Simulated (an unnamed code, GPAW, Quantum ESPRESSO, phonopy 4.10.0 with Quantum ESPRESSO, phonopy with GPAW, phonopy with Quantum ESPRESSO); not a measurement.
System: SiPb, space group F-43m.

The structure is cubic, space group F-43m (No. 216). The conventional cell has a = 6.276 Å, b = 6.276 Å, c = 6.276 Å, α = 90.00°, β = 90.00°, γ = 90.00°. Nearest to Pb lie 4 Si at 2.72 Å. Si has 4 Pb at 2.72 Å nearest. Farther neighbours are not listed.

```
Pb Si
1.0
     0.00000    3.13807    3.13807
     3.13807    0.00000    3.13807
     3.13807    3.13807    0.00000
Pb Si
1 1
Direct
  0.00000 0.00000 0.00000
  0.25000 0.25000 0.25000
```

Level of theory: DFT PBE, scalar-relativistic, plane waves, JTH PAW pseudopotentials, in phonopy 4.10.0 with Quantum ESPRESSO 7.5. Settings: X PBE, P JTH PAW, cutoff 40 Ry, smearing width 0.00735 Ry, 12×12×12 k-mesh, own relaxed cell on, 1×1×1 supercell, displacement 0.02 Å, n displaced cells 2.

No LO-TO term; unit eigenvectors of the mass-weighted matrix.

Q: Give the vibrational modes at Γ at this level of theory.

2 atoms give 6 modes, of which three are translations at zero and 3 are optical. In the optical mode the centre of mass rests, so Si takes the share M(Pb)/(M(Si) + M(Pb)) = 88 % of the kinetic energy. The highest mode in this list at Γ lies at 272.0 cm⁻¹.

The modes at Γ (shares of kinetic energy by element, %):

| mode | frequency (cm⁻¹) | symmetry | Pb % | Si % |
| --- | --- | --- | --- | --- |
| 1 | 0.0 | T2 | 88 | 12 |
| 2 | 0.0 | T2 | 88 | 12 |
| 3 | 0.0 | T2 | 88 | 12 |
| 4 | 272.0 | T2 | 12 | 88 |
| 5 | 272.0 | T2 | 12 | 88 |
| 6 | 272.0 | T2 | 12 | 88 |

Displacements in mode 4 (272.0 cm⁻¹), the largest set to 1:
```
Pb1  0.00 -0.14  0.00
Si2  0.00  1.00  0.00
```

The run (Quantum ESPRESSO, forces on displaced supercells, PBE, SiPb, 2 atoms, k-mesh 12×12×12, supercell 1×1×1) took 2.4 min on 4 threads of Arm Neoverse V2, shared host.

[Host names and launcher messages were left out of these logs when they were recorded.]

[Logs are printed without paths, hosts, clocks, repeated set-up lines and the standing remarks that a program may print on its own settings, such as how far it seeks lower states.]

[Hosts, paths, dates, database ids (printed as entryN), source tags and the programs' standing remarks are cut or masked in the printed files.]
